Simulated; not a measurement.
# Glassy 43SiO2-23Al2O3-34BaO (mol %) (109 atoms): from LDA to hybrid functionals, part 3 of 3

Wanted: a ladder of functionals for glassy 43SiO2-23Al2O3-34BaO (mol %) (109 atoms) at one geometry.

Kohn-Sham DFT, PBE, PAW (set soft_2), plane waves.

The cell: 15 Si, 16 Al, 12 Ba and 66 O. The quench rate of 50 K/ps far exceeds what a furnace or splat quench reaches. The starting topology of bonds comes from the classical model. The Brillouin zone is sampled at Γ only, in a cell whose shortest periodic width is 12 Å. The levels lack spin–orbit coupling.

So far. Step 5 (Functional LDA): Forces differ from the reference by 161 meV/Å r.m.s., 12 % of their size; the pressure by -7.1 GPa and the gap by -0.19 eV. Step 6 (Functional PBE0): Forces differ from the reference by 171 meV/Å r.m.s., 13 % of their size; the pressure by -4.0 GPa and the gap by +2.2 eV. It took 8.5 min and 18 cycles; the reference's time can't be set against it, since the two runs asked for unlike analyses.

### 7. Functional PBEsol

PBEsol restores the gradient expansion of exchange for slowly varying densities and usually gives shorter bonds in solids than PBE.

This step: Kohn-Sham DFT, PBEsol, PAW (set soft_2), plane waves.

input.yaml

```yaml
crystal:
  lattice:
    - [11.62145, 0.0, 0.0]
    - [0.0, 11.62145, 0.0]
    - [0.0, 0.0, 11.62145]
  atoms:
    [... the 109 atom lines of step 2 ...]
kpoints:
  mp_grid: { grid: [1, 1, 1] }
hamiltonian:
  xc: pbesol
scf:
  occupations: { method: fermi_dirac, width: 0.025 }
output:
  forces: true
  stress: true
  populations: true
  dos:
    method: { smearing: { sigma: 0.08 } }
    de: 0.1
    projected: { site_lists: { Al: [Al], Ba: [Ba], O: [O], Si: [Si] } }
  eigenvalues: true
```

Command:

```bash
> dft run input.yaml --threads 4 --pin off --max-ram 8192MiB --backend cpu --events-out ev --progress --plain --runs-dir out
```

Numbers of over 12 decimals in the logs are rounded to 6 here.

What it wrote:

```text
[...]
Crystal: 109 atoms, lattice volume = 1569.571 Å³
Basis set: ecut = 420 eV, 30839 PW (Γ), exchange–correlation on 160×160×160 points (8 copies of the dense FFT grid, shifted against one another)
Bands: 421, of which v1, the nominal top of the filled ones, is band 312 counted from 1 (311 counted from 0)
Symmetry: 1 space group operations
[...]
k-points: 1
[...]
SCF iter   1: F=—  HF=-125223.660919 eV  |F-HF|=—  |Δ(HF+E_count)|=         —  Δρ=1.17e-2  dr2=1.76e0  ethr=1.77e-3  ⟨swp⟩=6.0  Hψ=1967  notcnv=0  defer=94
[...]
SCF iter   9: F=—  HF=-125223.181599 eV  |F-HF|=—  |Δ(HF+E_count)|=   1.14e-6  Δρ=3.78e-6  dr2=2.44e-7  ethr=3.22e-10  ⟨swp⟩=2.0  Hψ=677  notcnv=0  defer=103
SCF iter  10: F=-125223.181600 eV  HF=-125223.181600 eV  |F-HF|=3.57e-8  |Δ(HF+E_count)|=   2.19e-7  Δρ=1.72e-6  dr2=5.29e-8  ethr=1.60e-11  ⟨swp⟩=20.0  Hψ=3153  notcnv=0
SCF 1 converged in 10 iterations: F = -125223.181600 eV  dr2 = 5.29e-8
[...]
SCF converged after 10 iterations
Free energy (F): -125223.181600 eV
[...]
Internal energy: -125223.181600 eV  (E = F + TS)
E sigma→0 (E₀):  -125223.181600 eV
Fermi energy:    7.152511 eV
[...]
Σ components = -125223.181600   (vs F -125223.181600, Δ=0.00e0)
--- Forces (eV/Å), atoms counted from 1 ---
  atom   1  Si    -0.21250185     1.55581834    -2.48905968
  atom   2  Si     0.12238725     3.06309671     1.26008212
  atom   3  Si     2.46660969    -1.03292450    -3.02952899
  atom   4  Si    -1.30032871     0.55251449     0.02467234
[...]
atom 109  O      2.87486075     0.28714399    -0.85556774
  max |Σ_I F_I| component: 7.97e-5 eV/Å
--- Stress (GPa, compression-positive) ---
        1.899731       1.461324       0.214926
        1.461320       4.443261      -0.743587
        0.214923      -0.743584       2.039967
  P = ⅓ Tr σ = 2.7943 GPa (27.943 kbar)
--- Band table (eV) ---
[...]
--- Löwdin populations: 109 sites ---
  site symbol       q [e]
     0     Si      2.3070
     1     Si      2.3329
     2     Si      2.3296
[...]
108      O      6.7915
  spilling = 0.013156 (of n_electrons = 624.000000)
```

It took 28 s on 4 threads of Arm Neoverse V2, shared host; peak memory 2.1 GiB; 1.8 min of CPU time.

Forces differ from the reference by 49 meV/Å r.m.s., 3.6 % of their size; the pressure by -3.2 GPa and the gap by -0.092 eV.

### 8. Functional B3LYP

B3LYP mixes in a fifth of exact exchange at all ranges, with LYP correlation.

This step: Kohn-Sham DFT, B3LYP, PAW (set soft_2), plane waves.

input.yaml: that of step 7 with these lines changed.

```diff
@@ -10,3 +10,3 @@
 hamiltonian:
-  xc: pbesol
+  xc: b3lyp
 scf:
```

What it wrote:

```text
[...]
Crystal: 109 atoms, lattice volume = 1569.571 Å³
Basis set: ecut = 420 eV, 30839 PW (Γ), exchange–correlation on 160×160×160 points (8 copies of the dense FFT grid, shifted against one another)
Bands: 421, of which v1, the nominal top of the filled ones, is band 312 counted from 1 (311 counted from 0)
Symmetry: 1 space group operations
[...]
k-points: 1
[...]
SCF iter   1: F=—  HF=-127511.597595 eV  |F-HF|=—  |Δ(HF+E_count)|=         —  Δρ=1.48e-2  dr2=2.38e0  ethr=1.77e-3  ⟨swp⟩=20.0  Hψ=3341  notcnv=8  reapply=1
[...]
SCF iter   4: F=—  HF=-127511.032681 eV  |F-HF|=—  |Δ(HF+E_count)|=   8.61e-4  Δρ=7.68e-4  dr2=4.87e-3  ethr=2.48e-6  ⟨swp⟩=17.0  Hψ=1074  notcnv=0  defer=11
SCF iter   5: F=-127511.033549 eV  HF=-127511.033724 eV  |F-HF|=1.74e-4  |Δ(HF+E_count)|=   1.04e-3  Δρ=2.42e-4  dr2=6.26e-4  ethr=7.80e-7  ⟨swp⟩=7.0  Hψ=960  notcnv=0  defer=10
SCF 1 stopped early in 5 iterations: F = -127511.033549 eV  dr2 = 6.26e-4
[...]
Frozen-core exchange: fock
SCF iter   1: F=—  HF=-127589.550202 eV  |F-HF|=—  |Δ(HF+E_count)|=         —  Δρ=5.31e-3  dr2=5.48e-1  ethr=1.00e-6  ⟨swp⟩=20.0  Hψ=2956  notcnv=18
[...]
SCF iter   6: F=—  HF=-127589.490860 eV  |F-HF|=—  |Δ(HF+E_count)|=   1.81e-3  Δρ=1.49e-4  dr2=3.13e-4  ethr=1.25e-8  ⟨swp⟩=6.0  Hψ=1568  notcnv=0  defer=22
SCF iter   7: F=-127589.490768 eV  HF=-127589.490771 eV  |F-HF|=3.63e-6  |Δ(HF+E_count)|=   8.86e-5  Δρ=2.37e-5  dr2=9.48e-6  ethr=1.25e-8  ⟨swp⟩=6.0  Hψ=1214  notcnv=0  defer=10
SCF 2 stopped early in 7 iterations: F = -127589.490768 eV  dr2 = 9.48e-6
[...]
hybrid outer 1: dexx = +1.552e-1 eV, tail = 1.68e-4 eV
Frozen-core exchange: fock
SCF iter   1: F=—  HF=-127589.488961 eV  |F-HF|=—  |Δ(HF+E_count)|=         —  Δρ=2.20e-5  dr2=5.32e-6  ethr=1.34e-7  ⟨swp⟩=20.0  Hψ=1529  notcnv=10
[...]
SCF iter   5: F=-127589.488965 eV  HF=-127589.488965 eV  |F-HF|=2.95e-9  |Δ(HF+E_count)|=   1.20e-8  Δρ=6.34e-7  dr2=7.46e-9  ethr=6.75e-12  ⟨swp⟩=6.0  Hψ=1015  notcnv=0  defer=16
SCF 3 converged in 5 iterations: F = -127589.488965 eV  dr2 = 7.46e-9
[...]
Free energy (F): -127589.488965 eV
Frozen-core exchange: fock
[...]
Internal energy: -127589.488965 eV  (E = F + TS)
E sigma→0 (E₀):  -127589.488965 eV
Fermi energy:    7.162542 eV
[...]
Σ components = -127589.488965   (vs F -127589.488965, Δ=0.00e0)
--- Forces (eV/Å), atoms counted from 1 ---
  atom   1  Si    -0.31573342     1.51341356    -2.45957445
  atom   2  Si     0.25408714     3.15114379     1.44291151
  atom   3  Si     2.39196382    -1.07001918    -3.00721847
  atom   4  Si    -1.15120845     0.76363896     0.01144311
[...]
atom 109  O      2.64085616     0.23219906    -0.86080724
  max |Σ_I F_I| component: 4.53e-4 eV/Å
--- Stress (GPa, compression-positive) ---
        3.091148       1.518451       0.461307
        1.518461       5.677667      -0.774517
        0.461307      -0.774522       3.292461
  P = ⅓ Tr σ = 4.0204 GPa (40.204 kbar)
--- Band table (eV) ---
[...]
--- Löwdin populations: 109 sites ---
  site symbol       q [e]
     0     Si      2.2079
     1     Si      2.2370
     2     Si      2.2341
[...]
108      O      6.8497
  spilling = 0.012226 (of n_electrons = 624.000000)
```

It took 7.6 min on 4 threads; peak memory 5.5 GiB.

Forces differ from the reference by 173 meV/Å r.m.s., 13 % of their size; the pressure by -1.9 GPa and the gap by +1.8 eV. It took 7.6 min and 17 cycles; the reference's time can't be set against it, since the two runs asked for unlike analyses.

### 9. The ladder side by side

Each row is set against the plane-wave reference (Kohn-Sham DFT, PBE, PAW (set soft_2), plane waves; r.m.s. force component 1.35 eV/Å). Times are for 4 threads of Arm Neoverse V2, shared host. The reference's time includes grids, which some other runs skip.

| run | Δ force, r.m.s. (meV/Å) | share of r.m.s. force (%) | Δ pressure (GPa) | Δ gap (eV) | cycles | time | host memory (GiB) |
| --- | --- | --- | --- | --- | --- | --- | --- |
| reference | - | - | - | - | 10 | 33 s | 2.2 |
| functional HSE06 | 168 | 12.4 | -3.96 | 1.49 | 18 | 9 min | 5.6 |
| functional r2SCAN (500 eV) | 145 | 10.7 | -3.88 | 0.511 | 10 | 74 s | 4.6 |
| functional LDA | 161 | 11.9 | -7.14 | -0.185 | 10 | 30 s | 2.0 |
| functional PBE0 | 171 | 12.7 | -4.05 | 2.24 | 18 | 8.5 min | 5.6 |
| functional PBEsol | 48.8 | 3.62 | -3.18 | -0.0925 | 10 | 28 s | 2.1 |
| functional B3LYP | 173 | 12.8 | -1.95 | 1.84 | 17 | 7.6 min | 5.5 |

### 10. What the reference run shows

With the settings judged, the reference run is read for its physics.

Neighbours are counted within 2.23 Å (O-Al), 2.12 Å (O-Si), 3.29 Å (O-Ba).

Length of the force by element and coordination:

| element | coordination | atoms | mean length of the force (eV/Å) | spread | least | most |
| --- | --- | --- | --- | --- | --- | --- |
| Al | all | 16 | 1.76 | 0.890 | 0.713 | 3.96 |
| Al | 3 | 1 | 1.08 | 0 | 1.08 | 1.08 |
| Al | 4 | 13 | 1.95 | 0.878 | 0.851 | 3.96 |
| Al | 6 | 2 | 0.841 | 0.128 | 0.713 | 0.969 |
| Ba | all | 12 | 0.918 | 0.245 | 0.480 | 1.19 |
| Ba | 5 | 1 | 0.970 | 0 | 0.970 | 0.970 |
| Ba | 6 | 3 | 0.928 | 0.211 | 0.644 | 1.15 |
| Ba | 7 | 3 | 0.757 | 0.242 | 0.480 | 1.07 |
| Ba | 8 | 5 | 0.998 | 0.244 | 0.524 | 1.19 |
| O | all | 66 | 2.07 | 1.23 | 0.313 | 6.10 |
| O | 2 | 8 | 2.23 | 1.47 | 0.313 | 4.67 |
| O | 3 | 39 | 2.05 | 1.28 | 0.317 | 6.10 |
| O | 4 | 17 | 2.13 | 1.01 | 0.542 | 3.71 |
| O | 5 | 2 | 1.25 | 0.307 | 0.940 | 1.55 |
| Si | all | 15 | 2.83 | 1.14 | 1.01 | 4.22 |

Löwdin charges by element and coordination (they lack the spilled electrons, 0.073 e an atom on average):

| element | coordination | atoms | mean charge (e) | spread | least | most |
| --- | --- | --- | --- | --- | --- | --- |
| Al | all | 16 | 1.23 | 0.0525 | 1.15 | 1.34 |
| Al | 3 | 1 | 1.28 | 0 | 1.28 | 1.28 |
| Al | 4 | 13 | 1.23 | 0.0563 | 1.15 | 1.34 |
| Al | 6 | 2 | 1.22 | 0.013 | 1.21 | 1.23 |
| Ba | all | 12 | 1.90 | 0.0308 | 1.86 | 1.95 |
| Ba | 5 | 1 | 1.90 | 0 | 1.90 | 1.90 |
| Ba | 6 | 3 | 1.87 | 0.015 | 1.86 | 1.89 |
| Ba | 7 | 3 | 1.89 | 0.0304 | 1.87 | 1.93 |
| Ba | 8 | 5 | 1.92 | 0.025 | 1.88 | 1.95 |
| O | all | 66 | -0.905 | 0.0736 | -1.09 | -0.779 |
| O | 2 | 8 | -0.838 | 0.0611 | -0.986 | -0.779 |
| O | 3 | 39 | -0.894 | 0.0636 | -1.03 | -0.809 |
| O | 4 | 17 | -0.958 | 0.0672 | -1.09 | -0.825 |
| O | 5 | 2 | -0.929 | 0.0411 | -0.970 | -0.888 |
| Si | all | 15 | 1.68 | 0.0569 | 1.53 | 1.77 |

Density of states as counts of states in windows of 1 eV (from the Fermi level), total and the larger projections:

| from (eV) | to (eV) | total | O p | Al p |
| --- | --- | --- | --- | --- |
| -10 | -9 | 11.2 | 8.0 | 0.2 |
| -9 | -8 | 20.7 | 15.5 | 0.6 |
| -8 | -7 | 28.8 | 22.2 | 1.4 |
| -7 | -6 | 45.4 | 36.2 | 2.4 |
| -6 | -5 | 61.9 | 52.6 | 2.9 |
| -5 | -4 | 75.8 | 68.4 | 1.8 |
| -4 | -3 | 72.3 | 67.3 | 0.9 |
| -3 | -2 | 59.8 | 56.6 | 0.5 |
| -2 | -1 | 9.4 | 8.8 | 0.1 |
| -1 | 1 | 0.0 | 0.0 | 0.0 |
| 1 | 2 | 2.0 | 0.1 | 0.1 |
| 2 | 3 | 19.9 | 1.3 | 2.2 |
| 3 | 4 | 33.3 | 1.8 | 3.2 |
| 4 | 5 | 48.8 | 2.6 | 5.2 |

The curve was stored every 0.10 eV, coarse against its broadening of 0.08 eV, so these counts are rough.

Between -26 and -10 eV lie 215 more states.

The levels nearest the highest filled one (over half full), pooled over k-points and spins:

| level less the highest filled one (eV) | occupation |
| --- | --- |
| -0.522 | 2 |
| -0.451 | 2 |
| -0.334 | 2 |
| -0.217 | 2 |
| -0.185 | 2 |
| 0 | 2 |
| 3.08 | 0 |
| 3.74 | 0 |
| 3.87 | 0 |
| 3.94 | 0 |
| 3.95 | 0 |
| 4.02 | 0 |

Valence density in the bc plane at fractional x = 0.037, with atoms of Si and Al and Ba and O within 0.2 Å of it. It is the smooth field of the valence electrons, not physical close to the nuclei.

Ten steps, logarithmic in the rise over the least value, from '0' (0.0 e/Å³) to '9' (6.8 e/Å³), each cell a mean:
```
232211134554344321112322111233211
222111123432356542245554311222211
432112456643355543356666421112234
763213689854333322466556531011357
975213689753211111356666420002479
864212456532222111134443210112468
532111233223454322222211001122345
321111111124565433332211001223333
421112333223444432344321001123455
421123555322223332244321111123565
321124676421113455433222332223454
221123565311125787532235665422233
444322332211136999632356556642122
666542111233335787421356546642124
666653113456543343211246666531135
666642124665664211000123444310135
455431125654564200000001111000013
222211124566653100111110000000001
122221112344431112354321000000000
123321111111110024688641000000000
122221122321100024799741000000000
111111246764200013577531000000000
112112368986310001222210000011111
222221357885321110011100001122211
```
Columns run along b (11.6 Å), rows up along c (11.6 Å). Atoms in or near the plane, at fractional coordinates: Si at (0.52, 0.61), Si at (0.34, 0.92), Al at (0.27, 0.68), Ba at (0.65, 0.85), Ba at (0.76, 0.44), Ba at (0.34, 0.31), O at (0.49, 0.47), O at (0.99, 0.80), O at (0.60, 0.15), O at (0.28, 0.05).

Electrostatic potential energy in the bc plane at fractional x = 0.037, with atoms of Si and Al and Ba and O within 0.2 Å of it. With pseudopotentials it is smooth inside the atoms' cores, unlike the true potential.

Ten even steps from '0' (-37 eV) to '9' (12 eV), each cell a mean:
```
589999998621258999988888999986666
589999998400027899874345799986565
789999976510157899731002589998666
479999720266789998620001479999874
038999721389999999742113689999940
269999976688999999876567899999862
789999865657889998888899999997544
589998757866777865689999999986100
689999866656888510048999999997312
899999877778998400038999999998767
999999647999998732368998888899988
989999878999998423799875334689999
766789999999997101799852001378988
322368998877888535999841000268885
100147887533468999999863112578874
211257875200026899999987667888875
645678875100015899999999999999987
888899986311147899999999999999999
999999998765678999988999999999999
999999999988899999622699999999999
999999999999999999400499999999999
999999996579999999855899999999999
999999971017999999999999999999888
789999983136789999999999999997655
```
Columns run along b (11.6 Å; values clipped at the 3rd and 97th percentile), rows up along c (11.6 Å). Atoms in or near the plane, at fractional coordinates: Si at (0.52, 0.61), Si at (0.34, 0.92), Al at (0.27, 0.68), Ba at (0.65, 0.85), Ba at (0.76, 0.44), Ba at (0.34, 0.31), O at (0.49, 0.47), O at (0.99, 0.80), O at (0.60, 0.15), O at (0.28, 0.05).

Mean Löwdin charges: Al +1.23, Ba +1.90, O -0.90, Si +1.68 e (they miss 1.3 % of the electrons, so they add up to more than the cell's charge).

### 11. Structure statistics

Bonds and neighbours are counted at the geometry of the runs.

Density 3.76 g/cm³, 14.40 Å³ an atom.

g(r), total and by pair (bins of 0.2 Å):

| r (Å) | total | O-O | O-Al | O-Si | O-Ba | Al-Al | Al-Si |
| --- | --- | --- | --- | --- | --- | --- | --- |
| 1.40 | 0.05 | 0.00 | 0.00 | 0.29 | 0.00 | 0.00 | 0.00 |
| 1.60 | 2.55 | 0.00 | 1.72 | 13.50 | 0.00 | 0.00 | 0.00 |
| 1.80 | 1.76 | 0.00 | 9.12 | 0.83 | 0.00 | 0.00 | 0.00 |
| 2.00 | 0.27 | 0.00 | 1.53 | 0.00 | 0.00 | 0.00 | 0.00 |
| 2.20 | 0.02 | 0.00 | 0.13 | 0.00 | 0.00 | 0.00 | 0.00 |
| 2.40 | 0.18 | 0.24 | 0.31 | 0.00 | 0.26 | 0.00 | 0.00 |
| 2.60 | 1.49 | 3.52 | 0.00 | 0.00 | 1.37 | 0.71 | 0.00 |
| 2.80 | 1.54 | 2.85 | 0.22 | 0.00 | 2.59 | 3.06 | 0.68 |
| 3.00 | 1.16 | 1.22 | 0.27 | 0.41 | 3.00 | 2.15 | 2.55 |
| 3.20 | 0.83 | 0.76 | 0.52 | 0.66 | 0.78 | 1.90 | 2.79 |
| 3.40 | 1.04 | 0.57 | 0.87 | 0.93 | 1.01 | 3.02 | 2.97 |
| 3.60 | 0.84 | 0.51 | 0.87 | 0.97 | 0.79 | 0.39 | 0.39 |
| 3.80 | 1.04 | 0.65 | 1.43 | 1.43 | 0.88 | 0.00 | 0.89 |
| 4.00 | 0.93 | 0.67 | 1.22 | 1.42 | 0.54 | 0.00 | 0.32 |
| 4.20 | 1.21 | 0.71 | 2.10 | 1.97 | 0.54 | 0.00 | 0.44 |
| 4.40 | 1.03 | 0.90 | 1.41 | 1.04 | 1.05 | 0.26 | 0.27 |
| 4.60 | 0.95 | 1.08 | 0.95 | 0.80 | 1.22 | 0.94 | 0.49 |
| 4.80 | 0.99 | 1.16 | 0.77 | 0.63 | 1.07 | 1.89 | 1.46 |
| 5.00 | 1.06 | 1.31 | 0.45 | 0.93 | 1.75 | 1.37 | 0.74 |
| 5.20 | 1.06 | 1.43 | 0.68 | 0.72 | 1.26 | 0.89 | 1.25 |
| 5.40 | 0.93 | 1.17 | 0.69 | 0.82 | 1.06 | 0.17 | 1.17 |
| 5.60 | 0.96 | 1.19 | 0.81 | 0.76 | 0.86 | 0.77 | 1.25 |

Bonds by pair of elements; cutoffs follow the first minimum of g(r), held within bounds set by covalent radii, and pairs that aren't listed don't count as bonded:

| pair A-B | cutoff (Å) | bonds | mean length (Å) | spread (Å) | shortest (Å) | B about A | A about B |
| --- | --- | --- | --- | --- | --- | --- | --- |
| O-Al | 2.23 | 67 | 1.79 | 0.102 | 1.64 | 1.01 | 4.19 |
| O-Si | 2.12 | 60 | 1.61 | 0.056 | 1.49 | 0.909 | 4 |
| O-Ba | 3.29 | 84 | 2.90 | 0.182 | 2.43 | 1.27 | 7 |

How many atoms have how many bonded neighbours:

| element | mean | 2 | 3 | 4 | 5 | 6 | 7 | 8 |
| --- | --- | --- | --- | --- | --- | --- | --- | --- |
| Al | 4.19 | 0 | 1 | 13 | 0 | 2 | 0 | 0 |
| Ba | 7 | 0 | 0 | 0 | 1 | 3 | 3 | 5 |
| O | 3.20 | 8 | 39 | 17 | 2 | 0 | 0 | 0 |
| Si | 4 | 0 | 0 | 15 | 0 | 0 | 0 | 0 |

Oxygen atoms by the number of network formers (Si, P, Ge, B, Al, As, Ga) bound to them:

| network formers bound to O | O atoms | per cent |
| --- | --- | --- |
| 0 | 0 | 0 |
| 1 | 11 | 16.7 |
| 2 | 49 | 74.2 |
| 3 | 6 | 9.1 |

Network units: each former by its oxygen neighbours and how many of them bridge to another former:

| former | O neighbours | bridging O | atoms |
| --- | --- | --- | --- |
| Si | 4 | 1 | 1 |
| Si | 4 | 2 | 1 |
| Si | 4 | 3 | 5 |
| Si | 4 | 4 | 8 |
| Al | 3 | 3 | 1 |
| Al | 4 | 3 | 1 |
| Al | 4 | 4 | 12 |
| Al | 6 | 6 | 2 |

Rings of the network by King's shortest-path rule, up to 12 atoms, one path for each pair of neighbours; H, halogens, alkali and alkaline-earth atoms are left out, and the last column divides by all other atoms, bonded or not:

| ring size (atoms) | rings | per network atom |
| --- | --- | --- |
| 4 | 5 | 0.052 |
| 6 | 8 | 0.082 |
| 8 | 11 | 0.113 |
| 10 | 12 | 0.124 |
| 12 | 9 | 0.093 |

First main peaks of g(r), for some of the pairs, lie near 2.7 Å (O-O), 1.8 Å (O-Al), 1.6 Å (O-Si) and 2.9 Å (O-Ba). Counting bonds as in the table, 81 % of Al atoms have 4, 42 % of Ba atoms have 8, 59 % of O atoms have 3 and all Si atoms have 4 bonded neighbours. 74 % of the oxygens bridge two formers (Si and Al) and 17 % are non-bridging; 9 % join three. The commonest Al unit has 4 oxygens, 4 of them shared with other formers (12 of 16 atoms). Rings of 10 atoms are the most common (27 % of those counted); sizes run from 4 to 12, where the search stops.

A closer look about O77, which bears the longest force: 13 atoms, nearest first, numbered in the order of the input, with positions taken from that point.

| atom | x | y | z | distance (Å) | bonds | Löwdin charge (e) | Fx | Fy | Fz (eV/Å) |
| --- | --- | --- | --- | --- | --- | --- | --- | --- | --- |
| O77 | 0.00 | 0.00 | 0.00 | 0.00 | 3 | -0.97 | -3.39 | -5.06 | 0.30 |
| Si15 | 0.81 | 1.23 | -0.17 | 1.48 | 4 | 1.61 | 1.38 | 3.67 | 1.55 |
| O63 | -0.19 | 2.46 | -0.58 | 2.54 | 4 | -0.91 | -0.48 | 0.24 | -0.06 |
| O58 | 1.41 | 1.74 | 1.36 | 2.62 | 3 | -0.83 | -2.00 | -0.34 | -0.49 |
| O78 | 2.02 | 1.24 | -1.15 | 2.63 | 4 | -1.02 | 2.95 | -0.34 | -2.22 |
| Ba40 | -2.48 | 0.33 | -1.43 | 2.88 | 8 | 1.90 | 0.63 | 0.91 | -0.18 |
| Ba36 | 1.25 | -1.03 | -2.81 | 3.24 | 7 | 1.87 | 0.24 | -0.53 | 0.43 |
| O91 | -0.11 | -0.20 | 3.31 | 3.32 | 3 | -0.87 | 0.61 | 0.18 | -1.77 |
| Ba33 | 1.44 | -2.25 | 1.99 | 3.33 | 8 | 1.88 | 0.87 | 0.48 | -0.22 |
| O90 | 2.30 | -2.44 | -0.77 | 3.44 | 3 | -1.00 | 0.91 | 1.03 | 0.33 |
| O85 | -0.09 | -3.44 | -0.32 | 3.46 | 4 | -1.03 | -2.83 | 0.31 | 1.20 |
| Al17 | 0.98 | 1.20 | 3.15 | 3.50 | 4 | 1.34 | 0.98 | -1.35 | -0.77 |
| O95 | -0.73 | 0.97 | -3.39 | 3.60 | 4 | -1.09 | 0.45 | 0.80 | 1.08 |

The column of bonds counts only the pairs O-Al within 2.23 Å, O-Si within 2.12 Å, O-Ba within 3.29 Å; other neighbours, such as metal atoms beside each other in a compound, aren't counted, and periodic images can show an atom twice.

### 12. Summary of results

- free energy per atom: -1166.2574 eV/atom
- pressure: 5.97 GPa
- r.m.s. force component: 1.35 eV/Å
- gap (highest filled to lowest empty level): 3.081 eV
- wall time of the 7 DFT runs: 28 min

**Reading.** In order of size, the gap is 2.90 eV (LDA), 2.99 eV (PBEsol), 3.08 eV (PBE), 3.59 eV (r2SCAN), 4.57 eV (HSE06), 4.92 eV (B3LYP) and 5.32 eV (PBE0). Among the changes of functional, dispersion, potentials or spin set against this reference, functional B3LYP moves the forces most, by 173 meV/Å r.m.s. (13 %). The gap changes by +1.49 eV with HSE06.

Filled and empty levels are parted by 3.08 eV (at Γ alone); a semilocal functional tends to put such gaps too low. In a disordered cell it changes from sample to sample, and tail or defect levels can set it. Counting bonds as in the table, 81 % of Al atoms have 4, 42 % of Ba atoms have 8, 59 % of O atoms have 3 and all Si atoms have 4 bonded neighbours. 74 % of the oxygens bridge two formers (Si and Al) and 17 % are non-bridging; 9 % join three.

Caveats: The force components of 1.3 eV/Å r.m.s. hold both thermal displacement and the mismatch between the potential that made the cell and DFT. The pressure of 6.0 GPa is that of one thermal frame, in which the classical model's bond lengths enter as well as the volume, without the kinetic term.

[Logs are printed without paths, hosts, clocks, repeated set-up lines and the standing remarks that a program may print on its own settings, such as how far it seeks lower states.]

[Hosts, paths, dates, database ids (printed as entryN), source tags and the programs' standing remarks are cut or masked in the printed files.]
